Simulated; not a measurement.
# InS monolayer under uniaxial strain along a, the zigzag direction, with the width clamped, part 2 of 2

Aim: how do the optical modes of InS monolayer shift and split under this strain?

DFT PBEsol, scalar-relativistic, plane waves, PAW; PAW set soft_1.

So far, highest optical mode at the zone centre (no LO-TO term) (cm⁻¹): step 4 (modes at rest) 290; step 6 (strain 5 %) 274.

## 7. A member of the series: uniaxial strain of -3 % along a, the zigzag direction, with the width clamped

The cell takes a uniaxial strain of -3 % along a, the zigzag direction, with the width clamped. The cell is held, and the atoms relax in it.

Input file input.yaml:

```yaml
crystal:
  lattice:
    - [3.7288751359, 0.0, 0.0]
    - [-1.8644375679, 3.3291758713, 0.0]
    - [0.0, 0.0, 33.7]
  atoms:
    - { symbol: In, position: [0.3346200659, 0.6692401318, 0.3675846507] }
    - { symbol: In, position: [0.3346200659, 0.6692401318, 0.2852343404] }
    - { symbol: S, position: [0.6653799341, 0.3307598682, 0.4034909079] }
    - { symbol: S, position: [0.6653799341, 0.3307598682, 0.2493280832] }
  periodic: [true, true, false]
kpoints:
  mp_grid: { grid: [9, 9, 1] }
hamiltonian:
  xc: pbesol
  pseudopotentials: { kind: paw, paw: { folder: soft_1 }, xc_functional: pbe }
scf:
  occupations: { method: fixed }
output:
  forces: true
  stress: true
  eigenvalues: true
relax:
  adjacent_minimum: "off"
  f_tol: 0.001
  max_steps: 60
```

Launch:

```sh
$ dft run input.yaml --threads 4 --pin off --max-ram 16384MiB --backend cpu --events-out ev --progress --plain --runs-dir out
```

It took 29 s on 4 threads of Arm Neoverse V1, shared host; peak memory 0.77 GiB.

Step by step:

```csv
step,energy less that of the first step (eV),largest force component (eV/Å)
1,0.0000,0.0902
2,-0.0013,0.0380
3,-0.0015,0.0075
4,-0.0015,0.0001
5,-0.0015,0.0001
```

Forces are held to the 4 operations that the run works with; a distortion that breaks them can't arise in this run.

The atoms that moved most (Å):

```csv
atom,dx,dy,dz,length
S4,0.000,-0.004,-0.010,0.011
S3,0.000,-0.004,0.010,0.011
```

Final coordinates:

```xyz
4
Lattice="3.7289 0.0000 0.0000 -1.8644 3.3292 0.0000 0.0000 0.0000 33.7000" Properties=species:S:1:pos:R:3
In    0.0000    2.2325   12.3870
In    0.0000    2.2325    9.6130
S     1.8644    1.0967   13.6081
S     1.8644    1.0967    8.3919
```

Numbers from this step:

```yaml
gap_on_the_k_mesh: 2.117 eV
area_per_atom: 3.104 Å²
```

The largest force component left is 0.098 meV/Å.

## 8. Zone-centre modes of the member: uniaxial strain of -3 % along a, the zigzag direction, with the width clamped

The zone-centre modes follow for uniaxial strain of -3 % along a, the zigzag direction, with the width clamped.

input.yaml, the sections that differ from step 7:

```yaml
crystal:
  lattice:
    - [3.7288751359, 0.0, 0.0]
    - [-1.8644375679, 3.3291758713, 0.0]
    - [0.0, 0.0, 33.7]
  atoms:
    - { symbol: In, position: [0.3352905659, 0.6705811319, 0.3675680788] }
    - { symbol: In, position: [0.3352905659, 0.6705811319, 0.2852509123] }
    - { symbol: S, position: [0.6647094341, 0.3294188681, 0.4038018103] }
    - { symbol: S, position: [0.6647094341, 0.3294188681, 0.2490171808] }
  periodic: [true, true, false]
output:
  eigenvalues: true
phonons:
  method: dfpt
# kpoints, hamiltonian, scf: as in step 7
# relax: removed
```

Wall time 96 s (4 threads); peak memory 1.4 GiB; 6 min of CPU time.

This step gave:

| Quantity | Value |
| --- | --- |
| sum-rule residual before enforcement | 1.23e-4 eV/Å² |
| highest optical mode at the zone centre (no LO-TO term) | 299.6 cm⁻¹ |
| lowest optical zone-centre mode | 41.73 cm⁻¹ |

Without the LO-TO term. Patterns of degenerate modes are one choice out of their space. Modes at Γ, with each element's share of the kinetic energy:

```csv
mode,frequency (cm⁻¹),symmetry,In %,S %
1,0.0,acoustic,78,22
2,0.0,acoustic,78,22
3,0.0,acoustic,78,22
4,41.7,A2,81,19
5,42.5,B1,81,19
6,135.7,A1,67,33
7,253.7,A2,19,81
8,254.6,B1,19,81
9,255.8,B2,22,78
10,256.8,A1,22,78
11,291.8,B1,22,78
12,299.6,A1,32,68
```

The lowest optical mode is real, 41.7 cm⁻¹, and the highest lies at 299.6 cm⁻¹.

Between step 4 and this run (strain -3 %) the value for the highest optical mode at the zone centre (no LO-TO term) moves from 290 cm⁻¹ to 300 cm⁻¹ (+3 %).

## 9. All members side by side

The members are set side by side, also those not shown above.

Energies are extrapolated to zero smearing, and E0 is that at rest; the cell is clamped and the atoms are relaxed. State of the crystal along the series:

```csv
strain (%),E - E0 (meV/atom),gap on mesh (eV)
-3,5.888,2.117
-2,2.567,2.043
-1,0.6278,1.966
0,0,1.886
1,0.6091,1.796
2,2.392,1.705
3,5.282,1.614
4,9.221,1.522
5,14.15,1.43
```

Optical modes are counted from below at rest and tracked from member to member by their patterns, and modes that stay within 0.3 cm⁻¹ of each other stand once; labels, where given, are those at rest, then, where named, those of the strained cell; the cell is clamped and the atoms are relaxed. Optical modes along the series:

```csv
strain (%),optical mode 1 E'' single part (cm⁻¹),optical mode 2 E'' to A2 single part (cm⁻¹),optical mode 3 A1' to A1 (cm⁻¹),optical mode 4 E'' to A2 single part (cm⁻¹),optical mode 5 E'' single part (cm⁻¹),optical mode 6 E' single part (cm⁻¹),optical mode 7 E' to A1 single part (cm⁻¹),optical mode 8 A2'' (cm⁻¹),optical mode 9 A1' to A1 (cm⁻¹)
-3,42.55,41.73,135.7,253.7,254.6,255.8,256.8,291.8,299.6
-2,42.46,41.91,135.4,252.8,253.1,254.8,255.2,288.4,296.3
-1,42.36,42.08,135.1,251.5,251.5,253.6,253.6,285,293
0,42.25,42.25,134.8,250,250,252.1,252.1,281.7,289.7
1,42.12,42.39,134.6,248.2,248.4,250.3,250.6,278.4,286.5
2,41.98,42.53,134.2,246.1,246.9,248.2,249,275.1,283.3
3,41.82,42.66,133.9,243.7,245.2,245.9,247.4,271.9,280.2
4,41.65,42.77,133.5,241.2,243.5,243.3,245.7,268.9,277.2
5,41.46,42.86,133.2,238.3,241.6,240.5,243.9,265.9,274.3
```

Value and slope at zero strain of a cubic (a lower polynomial where under five rows exist) through the rows within 2 % of rest. Slopes at rest:

```csv
mode,frequency (cm⁻¹),shift per percent of strain (cm⁻¹)
optical mode 1 E'' single part,42.2,-0.12
optical mode 2 E'' to A2 single part,42.2,0.16
optical mode 3 A1' to A1,134.8,-0.3
optical mode 4 E'' to A2 single part,250,-1.68
optical mode 5 E'' single part,250,-1.54
optical mode 6 E' single part,252.1,-1.64
optical mode 7 E' to A1 single part,252.1,-1.54
optical mode 8 A2'',281.7,-3.33
optical mode 9 A1' to A1,289.7,-3.24
```

## 10. What came out

* members: 9
* highest optical mode at the zone centre (no LO-TO term), at rest: 289.7 cm⁻¹
* optical mode 6 E' single part, shift per percent: -1.64 cm⁻¹
* optical mode 7 E' to A1 single part, shift per percent: -1.54 cm⁻¹
* optical mode 8 A2'', shift per percent: -3.33 cm⁻¹
* optical mode 9 A1' to A1, shift per percent: -3.24 cm⁻¹

In words: The strain lowers the symmetry: the level at 252.1 cm⁻¹ splits, into 240.5 and 243.9 cm⁻¹ at +5 %. The fastest shift in the table of slopes is -3.3 cm⁻¹ for each percent (optical mode 8 A2''). The width is clamped, so the contraction across the strain that a free sheet shows is left out. These are harmonic frequencies at zero temperature: anharmonic shifts, linewidths and thermal expansion are left out. The starting cell was built on a prototype and not taken from a measurement. The PAW files were made for PBE; the program adapts parts of them to the functional of the run, but their partial waves stay those of PBE, an approximation that was not tested in this session. Only the zone centre was solved, so an instability at another wavevector cannot show here. In a sheet the LO-TO splitting vanishes at the zone centre, so no such term is missing here.

[Logs are printed without paths, hosts, clocks, repeated set-up lines and the standing remarks that a program may print on its own settings, such as how far it seeks lower states.]

[Hosts, paths, dates, database ids (printed as entryN), source tags and the programs' standing remarks are cut or masked in the printed files.]
